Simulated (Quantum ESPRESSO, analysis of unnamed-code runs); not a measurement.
### V_Cl-V_Cl (F2 centre) in LiCl (Fm-3m): configuration coordinates (+1/0) (Quantum ESPRESSO)

The cell holds 62 atoms: 32 Li and 30 Cl. Its edges and angles: a = 10.297 Å, b = 10.297 Å, c = 10.297 Å, α = 90.0°, β = 90.0°, γ = 90.0°. It derives from LiCl. Nearest the centre at fractional (0.250, 0.375, 0.375): Li11 at 1.73 Å, Li18 at 1.73 Å, Li32 at 3.08 Å, Li2 at 3.09 Å, Li24 at 3.10 Å, Li55 at 3.10 Å, Cl13 at 3.23 Å, Cl44 at 3.24 Å.

* method: Quantum ESPRESSO plane-wave DFT, PBE, GBRV 1.5 PBE potentials; relaxation of all atoms of a defect supercell at fixed charge in a uniform background (and 2 further levels or steps)
* program: Quantum ESPRESSO 7.5 and analysis of the unnamed code runs 0.2.0
* settings of one run: cutoff 612.256 eV, 161 bands, potential files Cl: cl_pbe_v1.4.uspp.F.UPF, Li: li_pbe_v1.4.uspp.F.UPF, valence Cl: 7.0, Li: 3.0 e, potential kinds Cl: us, Li: us
* cost: 10 runs, 40 min in all on 4 MPI ranks of Intel Xeon 6975P-C (Granite Rapids), shared host (the runs of this entry)
* notes: The program’s warnings: negative rho. These are differences at fixed charge from uncorrected cell energies; ions beyond the cell can’t answer, so in an ionic host they are too small. No level is placed here, since that needs the host’s edges and a correction. Limits: one start from small random displacements, which can miss a deeper distorted minimum; one cell of 62 atoms at the zone centre, images 10.3 Å apart; that one point can miss the host’s band edges, so a level near an edge may be bound by the sampling alone; PBE makes the gap too small and tends to spread out bound carriers.
* ΔQ: 2.03 amu½ Å
* relaxation energy of charge plus 1: 0.41 eV
* relaxation energy of charge 0: 0.31 eV
* Huang–Rhys factor of charge 0: 12.5

The change of charge moves the atoms by ΔQ = 2.03 amu½ Å, and the cell's lattice takes up 0.41 eV (charge +1) and 0.31 eV (charge 0). From the minimum of charge 0 to that of charge +1 the largest moves are 0.15 to 0.21 Å, by 6 Li atoms, 1.7 to 3.1 Å from the defect's centre.

[Hosts, paths, dates, database ids (printed as entryN), source tags and the programs' standing remarks are cut or masked in the printed files.]
